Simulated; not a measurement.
# Simulated STM of Au(100)-(3x1)-Sb, bridge site, part 2 of 2

Wanted: filled- and empty-state images of Au(100)-(3x1)-Sb, bridge site.

Plane-wave DFT, r2SCAN, built-in PAW (the session's first sound run).

So far. Step 2 (Relaxing the slab): The work function of the upper face is 4.41 eV.

**3. Images and spectra (continued)**

Band density in the ca plane at fractional y = 0.000, with atoms of Au and Sb within 0.2 Å of it.

Ten steps, logarithmic in the rise over the least value, from '0' (0.00 Å⁻³) to '9' (0.15 Å⁻³), each cell a mean:
```
33333578875433345789874444443210000000000000
34433467764333445678765433221100000000000000
44443345543334444556554322110000000000000000
44443334433344444444443321000000000000000000
44443344444444433455554321000000000000000000
44433466654443333577764321000000000000000000
33333578865433223788765421000000000000000000
33333578875433224789765421000000000000000000
33333477765433323788765421000000000000000000
44433456654443333567664321000000000000000000
44443344444444433445544321000000000000000000
44443334433344444444443321100000000000000000
44443345544334445566654322111000000000000000
33333567764333445788765433322100000000000000
33333578875433345789974455443210000000000000
33334578875433334578974566665321000000000000
34333577765433333467755677776432100000000000
44433455554334443345546666677542100000000000
44443344433344443334456667667642100000000000
44443344443344443334456667667642100000000000
44433456654334443355546666676542100000000000
33333578875433333467855677776431000000000000
33334579975433334689984566654321000000000000
```
Columns run along c (16.0 Å, from fractional 0.31 to 0.94 of the cell), rows up along a (8.7 Å). Atoms in or near the plane, at fractional coordinates: Au at (0.41, 0.00), Au at (0.41, 0.33), Au at (0.41, 0.67), Au at (0.58, 0.98), Au at (0.58, 0.35), Au at (0.58, 0.67), Sb at (0.66, 0.17).

By hand: a state at energy E under a flat barrier decays with κ = 0.512 √(barrier in eV) Å⁻¹. For the window at +0.1 V the mean barrier is 4.41 − (+0.05) = 4.36 eV, so κ = 1.07 Å⁻¹ for states at the zone centre; the fit gives 1.24 Å⁻¹. It is larger, as for states with momentum along the surface, which decay faster.

Over the biases and setpoints the corrugation runs from 1.5 to 1.9 Å.

**4. Varying the input**

A run with a changed input: it repeats the earlier run that gave the images with kpoints.mp_grid.grid from [8, 20, 1] to [2, 5, 1]; its output block differs too.

The input, input.yaml:

```yaml
crystal:
  lattice:
    - [8.6549870017, 0.0, 0.0]
    - [0.0, 2.8849956672, 0.0]
    - [0.0, 0.0, 25.5250363823]
  atoms:
    - { symbol: Au, position: [0.1666666667, 0.5, 0.3330063814] }
    - { symbol: Au, position: [0.5000000017, 0.5, 0.3330063814] }
    - { symbol: Au, position: [0.8333333317, 0.5, 0.3330063814] }
    - { symbol: Au, position: [1.7e-09, 0.0, 0.4129279129] }
    - { symbol: Au, position: [0.3333333317, 0.0, 0.4129279129] }
    - { symbol: Au, position: [0.6666666667, 0.0, 0.4129279129] }
    - { symbol: Au, position: [0.1666666667, 0.5, 0.4969421451] }
    - { symbol: Au, position: [0.4965963457, 0.5, 0.4947230568] }
    - { symbol: Au, position: [0.8367369876, 0.5, 0.4947230568] }
    - { symbol: Au, position: [-0.0152222705, 0.0, 0.5803627004] }
    - { symbol: Au, position: [0.3485556038, 0.0, 0.5803627004] }
    - { symbol: Au, position: [0.6666666667, 0.0, 0.5751118615] }
    - { symbol: Sb, position: [0.1666666667, 0.0, 0.6640719593] }
kpoints:
  mp_grid: { grid: [2, 5, 1] }
hamiltonian:
  xc: r2scan
scf:
  occupations: { method: fermi_dirac, width: 0.05 }
  convergence: { dr2_threshold: 1.0e-09 }
  n_extra_bands: 26
efield:
  axis: 3
  dipole_correction: true
  ramp_position: 0.97
  ramp_width: 0.06
output:
  band_densities: [{ e_range: [-0.5, 0] }, { e_range: [0, 0.5] }]
  write_potential: true
  write_density: true
  volumetric_format: npy
```

Run with:

```sh
$ dft run input.yaml --threads 4 --pin off --max-ram 12288MiB --backend cpu --events-out ev --progress --plain --runs-dir out
```

It took 74 s on 4 threads of Arm Neoverse V1, shared host; peak memory 3.4 GiB; 4.9 min of CPU time.

| quantity | this run | earlier run | difference |
| --- | --- | --- | --- |
| work function, upper face (eV) | 4.419 | 4.407 | 0.012 |
| work function, lower face (eV) | 5.109 | 5.105 | 0.0042 |
| dipole along the normal (e·Å) | 0.09528 | 0.09634 | -0.0011 |
| decay constant at -0.5 V (Å⁻¹) | 1.256 | 1.243 | 0.013 |
| decay constant at +0.5 V (Å⁻¹) | 1.249 | 1.207 | 0.042 |

What moves beyond 0.01 in its unit (for the dipole 0.5 % and 5e-5 e·Å): decay constant at +0.5 V (+0.0417 Å⁻¹), dipole along the normal (-0.00106 e·Å), decay constant at -0.5 V (+0.0129 Å⁻¹) and work function, upper face (+0.0119 eV).

The change shows in the results, which are not taken further.

**5. Varying the input**

Another changed input: it repeats the earlier run that gave the images with crystal.symmetry to detect: false and kpoints.mp_grid.grid from [8, 20, 1] to [3, 7, 1]; its output block differs too.

Edit input.yaml of step 4 so:

```diff
@@ -19,4 +19,5 @@
     - { symbol: Sb, position: [0.1666666667, 0.0, 0.6640719593] }
+  symmetry: { detect: false }
 kpoints:
-  mp_grid: { grid: [2, 5, 1] }
+  mp_grid: { grid: [3, 7, 1] }
 hamiltonian:
```

Elapsed: 2.6 min, on 4 threads; peak memory 3.9 GiB; 10 min of CPU time.

| quantity | this run | earlier run | difference |
| --- | --- | --- | --- |
| work function, upper face (eV) | 4.291 | 4.407 | -0.12 |
| work function, lower face (eV) | 5.086 | 5.105 | -0.018 |
| dipole along the normal (e·Å) | 0.1098 | 0.09634 | 0.013 |
| decay constant at -0.5 V (Å⁻¹) | 1.204 | 1.243 | -0.039 |
| decay constant at +0.5 V (Å⁻¹) | 1.227 | 1.207 | 0.020 |

What moves beyond 0.01 in its unit (for the dipole 0.5 % and 5e-5 e·Å): dipole along the normal (+0.0134 e·Å), work function, upper face (-0.116 eV), decay constant at -0.5 V (-0.0394 Å⁻¹), decay constant at +0.5 V (+0.0203 Å⁻¹) and work function, lower face (-0.0184 eV).

The change shows in the results, which are not taken further.

**6. Outcome**

| Property | Result |
| --- | --- |
| work function | 4.41 eV |
| filled states, sample bias -0.1 V, setpoint the mean density at 5 Å | corrugation 1.7 Å, highest over Sb |
| filled states, sample bias -0.5 V, setpoint the mean density at 5 Å | corrugation 1.9 Å, highest over Sb |
| filled states, sample bias -1 V, setpoint the mean density at 5 Å | corrugation 1.9 Å, highest over Sb |
| empty states, sample bias +0.1 V, setpoint the mean density at 5 Å | corrugation 1.6 Å, highest over Sb |
| empty states, sample bias +0.5 V, setpoint the mean density at 5 Å | corrugation 1.5 Å, highest over Sb |
| empty states, sample bias +1 V, setpoint the mean density at 5 Å | corrugation 1.5 Å, highest over Sb |

The bright spots lie over Sb in the filled states and over Sb in the empty states, with corrugations from 1.5 to 1.9 Å. Between 3 and 5 Å the density falls as exp(−2κz) with κ from 1.20 to 1.30 Å⁻¹, so the current drops by a factor of 11 to 13 per ångström. Windows of 0.1 eV or less hold few states of the mesh, so their images are sensitive to sampling. The Tersoff-Hamann model takes an s-wave tip and leaves out forces between tip and sample. The in-plane cell was held at the value typed in, not relaxed. Spin-orbit coupling is left out, which matters for the bands of elements this heavy.

[Logs are printed without paths, hosts, clocks, repeated set-up lines and the standing remarks that a program may print on its own settings, such as how far it seeks lower states.]

[Hosts, paths, dates, database ids (printed as entryN), source tags and the programs' standing remarks are cut or masked in the printed files.]
